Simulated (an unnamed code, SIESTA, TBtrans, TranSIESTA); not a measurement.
## two Ca(100) faces with their outer planes 3.9 Å apart: electron transport

Which level of theory is enough for the transmission of two Ca(100) faces with their outer planes 3.9 Å apart? The current runs along the third cell vector; the first and last atoms are layers of the leads.

Main program and level: SIESTA 5.4.2, TranSIESTA 5.4.2, TBtrans 5.4.2 and the unnamed code; PBE, numerical atomic orbitals (DZP), PseudoDojo norm-conserving files converted to PSML; other levels are named step by step, in the first sound run; inputs show where later runs differ.

## Step 1: The structure

The cell holds 12 atoms: 12 Ca. Its edges and angles: a = 3.903 Å, b = 3.903 Å, c = 34.260 Å, α = 90.0°, β = 90.0°, γ = 90.0°. Regions: left electrode layer, 4 atoms (4 Ca); scattering region, 4 atoms (4 Ca); right electrode layer, 4 atoms (4 Ca). The structure's axis is c.

Coordinates:

```
Ca
1.0
     3.90323    0.00000    0.00000
     0.00000    3.90323    0.00000
     0.00000    0.00000   34.26000
Ca
12
Direct
  0.00000 0.00000 0.04028
  0.50000 0.50000 0.12084
  0.00000 0.00000 0.20140
  0.50000 0.50000 0.28196
  0.00000 0.00000 0.36252
  0.50000 0.50000 0.44308
  0.00000 0.00000 0.55692
  0.50000 0.50000 0.63748
  0.00000 0.00000 0.71804
  0.50000 0.50000 0.79860
  0.00000 0.00000 0.87916
  0.50000 0.50000 0.95972
```

## Step 2: One principal layer of the lead

First the electrode alone: a periodic run of one principal layer, saved for the self-energies. Its Fermi level is the reference for all that follows.

ELEC.fdf reads:

```
SystemLabel ELEC
NumberOfAtoms 4
NumberOfSpecies 1
%block ChemicalSpeciesLabel
  1 20 Ca
%endblock ChemicalSpeciesLabel
LatticeConstant 1.0 Ang
%block LatticeVectors
  3.903229 0.000000 0.000000
  0.000000 3.903229 0.000000
  0.000000 0.000000 11.040000
%endblock LatticeVectors
AtomicCoordinatesFormat Ang
%block AtomicCoordinatesAndAtomicSpecies
  0.000000 0.000000 1.380000 1
  1.951615 1.951615 4.140000 1
  0.000000 0.000000 6.900000 1
  1.951615 1.951615 9.660000 1
%endblock AtomicCoordinatesAndAtomicSpecies
XC.Functional GGA
XC.Authors PBE
PAO.BasisSize DZP
PAO.EnergyShift 0.01 Ry
PAO.SplitNorm 0.15
Mesh.Cutoff 300 Ry
ElectronicTemperature 300 K
Spin non-polarized
MaxSCFIterations 200
SCF.MustConverge true
SCF.DM.Tolerance 0.0001
SCF.H.Tolerance 0.001 eV
SCF.Mixer.Method Pulay
SCF.Mixer.Weight 0.05
SCF.Mixer.History 10
WriteMullikenPop 1
%block kgrid.MonkhorstPack
  8 0 0 0.0
  0 8 0 0.0
  0 0 10 0.0
%endblock kgrid.MonkhorstPack
Diag.ParallelOverK true
TS.HS.Save true
TS.DE.Save true
```

The run is started by

```sh
OMP_NUM_THREADS=1 mpirun -n 4 siesta ELEC.fdf > dzp.lead.out
```

Log:

```text
[set-up: chosen lines alone; mixer, timer, moment and ruler lines and repeats of a warning are left out throughout]
                           *  WELCOME TO SIESTA  *
reinit: Reading from file ELEC.fdf
reinit: System Label: ELEC
Semicore shell(s) with  8 electrons included in the valence for Ca
%block PAO.Basis                 # Define Basis set
# WARNING: This information might be incomplete!
Ca                    4                    # Species label, number of l-shells
 n=3   0   1                         # n, l, Nzeta
   3.189
   1.000
 n=4   0   2                         # n, l, Nzeta
   8.412      6.393
   1.000      1.000
 n=3   1   1                         # n, l, Nzeta
   3.626
   1.000
 n=4   1   1                         # n, l, Nzeta
   8.412
   1.000
%endblock PAO.Basis
siesta: System type = bulk
initatomlists: Number of atoms, orbitals, and projectors:      4    36    72
redata: Spin configuration                          = none
redata: Mesh Cutoff                                 =   300.0000 Ry
redata: Max. number of SCF Iter                     =      200
Total number of electrons:    40.000000
siesta: k-grid: Number of k-points = 360
Attempting to read DM from file... Failed...
InitMesh: MESH = 48 x 48 x 120 = 276480
InitMesh: Mesh cutoff (required, used) =   300.000   326.532 Ry
[...]
iscf     Eharris(eV)        E_KS(eV)     FreeEng(eV)     dDmax    Ef(eV) dHmax(eV)
   scf:    1    -4199.940988    -4208.191082    -4208.196575  0.452945 -3.006179  2.286814
   scf:    2    -4208.242110    -4208.216678    -4208.222169  0.010411 -3.011480  2.144781
   scf:    3    -4208.542277    -4208.395917    -4208.401301  0.141902 -3.088090  0.026176
   scf:    4    -4208.388856    -4208.392705    -4208.398068  0.019112 -3.102253  0.294069
   scf:    5    -4208.398595    -4208.395935    -4208.401321  0.017819 -3.094035  0.003368
mix: Pulay -- inversion failed, > SVD [rank/size] 2 / 4
   scf:    6    -4208.395936    -4208.395936    -4208.401321  0.000205 -3.093938  0.000046
   scf:    7    -4208.395936    -4208.395936    -4208.401321  0.000002 -3.093937  0.000029
SCF Convergence by DM+H criterion
max |DM_out - DM_in|         :     0.0000023583
max |H_out - H_in|      (eV) :     0.0000292569
SCF cycle converged after 7 iterations
[...]
siesta: E_KS(eV) =            -4208.3959
[...]
Max    0.000001    constrained
[...]
siesta: Final energy (eV):
siesta:  Band Struct. =   -1075.701957
siesta:       Kinetic =    1411.203488
siesta:       Hartree =    1051.393679
siesta:         Edftu =       0.000000
siesta:       Eso     =       0.000000
siesta:    Ext. field =       0.000000
siesta:         Exch. =    -734.808490
siesta:         Corr. =     -53.410387
siesta:     Bulk bias =       0.000000
siesta:   Exch.-corr. =    -788.218877
siesta:  Ion-electron =   -3847.637921
siesta:       Ion-ion =   -2035.136305
siesta:       Ekinion =       0.000000
siesta: D3 dispersion =       0.000000
siesta:         Total =   -4208.395936
siesta:         Fermi =      -3.093937
[...]
WARNING: BASIS_ENTHALPY and BASIS_HARRIS_ENTHALPY files are deprecated. They will be removed in future releases.
[...]
Mulliken Atomic Populations:
Atom #   charge [q] valence [e]  Species
     1    -0.000000   10.000000  Ca
     2     0.000000   10.000000  Ca
     3    -0.000000   10.000000  Ca
     4     0.000000   10.000000  Ca
--------------------
 Total     0.000000
[...]
Job completed
Job completed
```

Run time: 4.1 s. Hardware: 4 MPI ranks of Arm Neoverse V1, shared host; peak memory 0.72 GiB.

Numbers from this step:

* free energy: -4208.4013 eV
* Fermi energy: -3.094 eV
* orbitals: 36
* largest coupling past the next principal layer: 0 eV

SIESTA lists orbital radii in bohr. The longest on the lead's atoms, 8.41 bohr, is 4.45 Å, so two such orbitals overlap up to 8.90 Å; the nearest atoms of layers two apart are 14.07 Å apart. The projectors of the pseudopotentials let the Hamiltonian reach a little farther than the overlap.

The open system couples each principal layer to its neighbours alone. The stored Hamiltonian has no element past the next layer.

## Step 3: Self-consistent junction, 0 V, case PBE, DZP

This step: PBE, numerical atomic orbitals (DZP), PseudoDojo norm-conserving files converted to PSML; open system by non-equilibrium Green functions (TranSIESTA 5.4.2).

Now the junction itself. A periodic cycle gives a start, then the density is found from Green functions with open boundaries, summed on a complex contour that starts below the deepest valence shell.

DEV.fdf reads:

```
SystemLabel DEV
NumberOfAtoms 12
NumberOfSpecies 1
%block ChemicalSpeciesLabel
  1 20 Ca
%endblock ChemicalSpeciesLabel
LatticeConstant 1.0 Ang
%block LatticeVectors
  3.903229 0.000000 0.000000
  0.000000 3.903229 0.000000
  0.000000 0.000000 34.260000
%endblock LatticeVectors
AtomicCoordinatesFormat Ang
%block AtomicCoordinatesAndAtomicSpecies
  0.000000 0.000000 1.380000 1
  1.951615 1.951615 4.140000 1
  0.000000 0.000000 6.900000 1
  1.951615 1.951615 9.660000 1
  0.000000 0.000000 12.420000 1
  1.951615 1.951615 15.180000 1
  0.000000 0.000000 19.080000 1
  1.951615 1.951615 21.840000 1
  0.000000 0.000000 24.600000 1
  1.951615 1.951615 27.360000 1
  0.000000 0.000000 30.120000 1
  1.951615 1.951615 32.880000 1
%endblock AtomicCoordinatesAndAtomicSpecies
XC.Functional GGA
XC.Authors PBE
PAO.BasisSize DZP
PAO.EnergyShift 0.01 Ry
PAO.SplitNorm 0.15
Mesh.Cutoff 300 Ry
ElectronicTemperature 300 K
Spin non-polarized
MaxSCFIterations 200
SCF.MustConverge true
SCF.DM.Tolerance 0.002
SCF.H.Tolerance 0.03 eV
TS.SCF.DM.Tolerance 0.0001
TS.SCF.H.Tolerance 2.205e-04 Ry
SCF.Mixer.Method Pulay
SCF.Mixer.Weight 0.05
SCF.Mixer.History 10
WriteMullikenPop 1
%block kgrid.MonkhorstPack
  8 0 0 0.0
  0 8 0 0.0
  0 0 2 0.0
%endblock kgrid.MonkhorstPack
%block TS.Elecs
  Left
  Right
%endblock TS.Elecs
%block TS.Elec.Left
  HS ELEC.TSHS
  DM-init bulk
  chemical-potential Left
  semi-inf-direction -A3
  electrode-position 1
  bulk true
  Eta 0.0001 eV
  Out-of-core true
  tbt.Out-of-core false
%endblock TS.Elec.Left
%block TS.Elec.Right
  HS ELEC.TSHS
  DM-init bulk
  chemical-potential Right
  semi-inf-direction +A3
  electrode-position end -1
  bulk true
  Eta 0.0001 eV
  Out-of-core true
  tbt.Out-of-core false
%endblock TS.Elec.Right
%block TS.ChemPots
  Left
  Right
%endblock TS.ChemPots
%block TS.ChemPot.Left
  mu V/2
  contour.eq
    begin
      C-Left
      T-Left
    end
%endblock TS.ChemPot.Left
%block TS.Contour.C-Left
  part circle
  from -70.0 eV + V/2 to -10 kT + V/2
  points 40
  method g-legendre
%endblock TS.Contour.C-Left
%block TS.Contour.T-Left
  part tail
  from prev to inf
  points 10
  method g-fermi
%endblock TS.Contour.T-Left
%block TS.ChemPot.Right
  mu -V/2
  contour.eq
    begin
      C-Right
      T-Right
    end
%endblock TS.ChemPot.Right
%block TS.Contour.C-Right
  part circle
  from -70.0 eV - V/2 to -10 kT - V/2
  points 40
  method g-legendre
%endblock TS.Contour.C-Right
%block TS.Contour.T-Right
  part tail
  from prev to inf
  points 10
  method g-fermi
%endblock TS.Contour.T-Right
TS.Elecs.Neglect.Principal true
TS.Contours.Eq.Pole 2.5 eV
%block TS.Contours.nEq
  neq
%endblock TS.Contours.nEq
%block TS.Contour.nEq.neq
  part line
  from -|V|/2 - 5 kT to |V|/2 + 5 kT
  delta 0.02 eV
  method mid-rule
%endblock TS.Contour.nEq.neq
Diag.ParallelOverK true
SaveElectrostaticPotential true
DM.UseSaveDM true
SolutionMethod transiesta
TS.Voltage 0 eV
TS.SCF.dQ.Converge false
TS.Contours.nEq.Eta 0.005 eV
```

The run is started by

```sh
OMP_NUM_THREADS=1 mpirun -n 4 siesta DEV.fdf > dzp.scf0.out
```

Log:

```text
[set-up: chosen lines alone; mixer, timer, moment and ruler lines and repeats of a warning are left out throughout]
                           *  WELCOME TO SIESTA  *
reinit: Reading from file DEV.fdf
reinit: System Label: DEV
Semicore shell(s) with  8 electrons included in the valence for Ca
# WARNING: This information might be incomplete!
siesta: System type = bulk
initatomlists: Number of atoms, orbitals, and projectors:     12   108   216
redata: Spin configuration                          = none
redata: Mesh Cutoff                                 =   300.0000 Ry
redata: Max. number of SCF Iter                     =      200
Total number of electrons:   120.000000
siesta: k-grid: Number of k-points = 77
Electrode: Left has very few k-points in the semi-infinite direction, at least 20 is recommended.
ts: Voltage                                         =    0.0000 Volts
ts: Electronic temperature                          =  300.000000 K
ts: Solution method                                 =    BTD
ts:           >> Electrodes <<
ts: >> Left
ts:   Semi-infinite direction for electrode         = negative wrt. E3
ts:   Chemical shift                                =    0.000000 eV
ts:   Electronic temperature                        =  300.000000 K
ts:   Bulk H, S in electrode region                 =    T
ts: >> Right
ts:   Semi-infinite direction for electrode         = positive wrt. E3
ts:   Chemical shift                                =    0.000000 eV
ts:   Electronic temperature                        =  300.000000 K
ts:   Bulk H, S in electrode region                 =    T
ts:            >> Residual contour <<
ts:    Number of poles                              =   16
ts:          >> Equilibrium contour <<
 Left principal cell is perfect!
 Right principal cell is perfect!
Attempting to read DM, EDM from TSDE file... Failed...
Attempting to read DM from file... Failed...
transiesta: Initialization run using siesta
InitMesh: MESH = 48 x 48 x 360 = 829440
InitMesh: Mesh cutoff (required, used) =   300.000   305.163 Ry
[...]
iscf     Eharris(eV)        E_KS(eV)     FreeEng(eV)     dDmax    Ef(eV) dHmax(eV)
   scf:    1   -12599.067040   -12623.586724   -12623.604192  0.627133 -2.969584 12.948513
   scf:    2   -12605.626260   -12619.306741   -12619.325238  0.219277 -3.195304 27.567427
   scf:    3   -12624.463964   -12624.472249   -12624.489698  0.163433 -3.015390  3.017085
   scf:    4   -12624.489239   -12624.495636   -12624.513255  0.028764 -3.017647  4.913966
   scf:    5   -12625.140994   -12624.859567   -12624.878034  0.117603 -3.160099  2.107997
   scf:    6   -12625.029218   -12624.984305   -12625.002698  0.096134 -3.278922  1.467834
   scf:    7   -12625.012498   -12625.003730   -12625.022100  0.011524 -3.264267  0.362069
   scf:    8   -12624.772152   -12624.922427   -12624.940636  0.032889 -3.308448  3.367969
   scf:    9   -12625.038487   -12624.999800   -12625.018024  0.020447 -3.280253  1.131677
   scf:   10   -12625.013999   -12625.009311   -12625.027445  0.007958 -3.267788  0.349948
   scf:   11   -12625.008532   -12625.009103   -12625.027156  0.005579 -3.266107  0.381890
   scf:   12   -12625.010335   -12625.010117   -12625.028258  0.005439 -3.265258  0.108873
   scf:   13   -12625.010333   -12625.010289   -12625.028411  0.002226 -3.264031  0.013539
   scf:   14   -12625.010263   -12625.010282   -12625.028407  0.000291 -3.264759  0.033058
   scf:   15   -12625.010289   -12625.010289   -12625.028415  0.000343 -3.264832  0.002629
SCF Convergence by DM+H criterion
max |DM_out - DM_in|         :     0.0003433164
max |H_out - H_in|      (eV) :     0.0026289818
SCF cycle converged after 15 iterations
[...]
*  WELCOME TO TRANSIESTA  *
[...]
transiesta: Initializing bulk DM in electrodes.
[...]
transiesta: Charge distribution, target =    120.00000
Total charge                  [Q]  :    120.04124
Device                        [D]  :     39.66347
Left                          [E1] :    39.70857
Left                 / device [C1] :     0.33460
Right                         [E2] :    39.70857
Right                / device [C2] :     0.33460
Other                         [O]  :      0.29143
Excess charge                [dQ]  :  4.12424E-02
ts-q:         D        E1        C1        E2        C2         dQ
ts-q:    39.692    39.709     0.308    39.709     0.308  0.167E-01
[...]
iscf     Eharris(eV)        E_KS(eV)     FreeEng(eV)     dDmax    Ef(eV) dHmax(eV)
ts-scf:    1   -16170.206383   -16170.573600   -16170.573600  0.026116 -3.264832  0.660592
ts-q:    39.618    39.709     0.264    39.709     0.264 -0.147E+00
ts-scf:    2   -16168.109807   -16169.551528   -16169.551528  0.026505 -3.264832  3.129767
ts-q:    39.672    39.709     0.311    39.709     0.311  0.256E-02
ts-scf:    3   -16171.514983   -16170.561512   -16170.561512  0.019106 -3.264832  0.071473
ts-q:    39.674    39.709     0.308    39.709     0.308 -0.102E-02
ts-scf:    4   -16170.486241   -16170.524251   -16170.524251  0.000914 -3.264832  0.019791
ts-q:    39.677    39.709     0.305    39.709     0.305 -0.355E-02
ts-scf:    5   -16170.464981   -16170.494905   -16170.494905  0.002454 -3.264832  0.024957
ts-q:    39.678    39.709     0.308    39.709     0.309  0.398E-02
ts-scf:    6   -16170.623614   -16170.558882   -16170.558882  0.001227 -3.264832  0.145543
ts-q:    39.678    39.709     0.312    39.709     0.312  0.102E-01
ts-scf:    7   -16170.671248   -16170.614947   -16170.614947  0.001068 -3.264832  0.234300
ts-q:    39.679    39.709     0.312    39.709     0.312  0.112E-01
ts-scf:    8   -16170.628802   -16170.621851   -16170.621851  0.000125 -3.264832  0.253046
ts-q:    39.678    39.709     0.310    39.709     0.310  0.596E-02
ts-scf:    9   -16170.536656   -16170.579578   -16170.579578  0.000682 -3.264832  0.156396
mix: Pulay -- inversion failed, > SVD [rank/size] 6 / 8
ts-q:    39.676    39.709     0.307    39.709     0.307 -0.194E-02
ts-scf:   10   -16170.467097   -16170.524204   -16170.524204  0.000993 -3.264832  0.006740
ts-q:    39.676    39.709     0.307    39.709     0.307 -0.230E-02
ts-scf:   11   -16170.519025   -16170.521651   -16170.521651  0.000046 -3.264832  0.000278
SCF Convergence by DM+H criterion
max |DM_out - DM_in|         :     0.0000456381
max |H_out - H_in|      (eV) :     0.0002776728
     Q(TS) - Q(dev)          :    -0.0023003370
SCF cycle converged after 11 iterations
[...]
siesta: E_KS(eV) =           -12624.9120
[...]
Max    0.847573    constrained
[...]
Max    0.847573    constrained
[...]
transiesta: Charge distribution, target =    120.00000
Total charge                  [Q]  :    119.99770
Device                        [D]  :     39.67611
Left                          [E1] :    39.70857
Left                 / device [C1] :     0.30651
Right                         [E2] :    39.70857
Right                / device [C2] :     0.30651
Other                         [O]  :      0.29143
Excess charge                [dQ]  : -2.30034E-03
[...]
siesta: Final energy (eV):
siesta:  Band Struct. =   -3250.305695
siesta:       Kinetic =    4231.143835
siesta:       Hartree =    3431.927681
siesta:         Edftu =       0.000000
siesta:       Eso     =       0.000000
siesta:    Ext. field =       0.000000
siesta:         Exch. =   -2203.416335
siesta:         Corr. =    -160.003613
siesta:     Bulk bias =       0.000000
siesta:   Exch.-corr. =   -2363.419948
siesta:  Ion-electron =  -12120.793304
siesta:       Ion-ion =   -5803.770298
siesta:       Ekinion =       0.000000
siesta: D3 dispersion =       0.000000
siesta:         Total =  -12624.912034
ts:         E-dN  =       0.000000
ts:     Band Stru =   -1082.638228
ts:       Kinetic =    1410.281425
ts:      Ion-elec =  -12845.540510
ts:         Total =  -16170.521651
siesta:         Fermi =      -3.264832
siesta: Atomic forces (eV/Ang):
siesta:      1    0.000001    0.000001   -0.000150
siesta:      2   -0.000001   -0.000001   -0.000445
siesta:      3    0.000001    0.000001   -0.031647
siesta:      4   -0.000001   -0.000001    0.028443
siesta:      5    0.000001    0.000001    0.012442
siesta:      6   -0.000001   -0.000001    0.847573
siesta:      7    0.000000    0.000000   -0.847571
siesta:      8   -0.000001   -0.000001   -0.012447
siesta:      9    0.000001    0.000001   -0.028441
siesta:     10   -0.000001   -0.000001    0.031648
siesta:     11    0.000001    0.000001    0.000445
siesta:     12   -0.000001   -0.000001    0.000150
siesta: ----------------------------------------
siesta:    Tot   -0.000001   -0.000001   -0.000000
[...]
WARNING: BASIS_ENTHALPY and BASIS_HARRIS_ENTHALPY files are deprecated. They will be removed in future releases.
[...]
Mulliken Atomic Populations:
Atom #   charge [q] valence [e]  Species
     1    -0.000000   10.000000  Ca
     2     0.000000   10.000000  Ca
     3     0.001407    9.998593  Ca
     4    -0.008949   10.008949  Ca
     5    -0.004913   10.004913  Ca
     6     0.013605    9.986395  Ca
     7     0.013604    9.986396  Ca
     8    -0.004913   10.004913  Ca
     9    -0.008948   10.008948  Ca
    10     0.001407    9.998593  Ca
    11    -0.000000   10.000000  Ca
    12     0.000000   10.000000  Ca
--------------------
 Total     0.002300
[...]
Job completed
Job completed
```

The job ended after 25 s (4 MPI ranks; peak memory 0.9 GiB).

This step gave:

| Quantity | Value |
| --- | --- |
| orbitals | 108 |
| excess charge of the open region | -0.0023 e |

The open region is not held to a fixed charge; it ends 0.0023 electron under neutrality, which is small.

(Continued in part 2 of 5.)

[Logs are printed without paths, hosts, clocks, repeated set-up lines and the standing remarks that a program may print on its own settings, such as how far it seeks lower states.]

[Hosts, paths, dates, database ids (printed as entryN), source tags and the programs' standing remarks are cut or masked in the printed files.]

[The hand estimate by Mott's formula is printed only where it lies within 25 % of the full integral.]
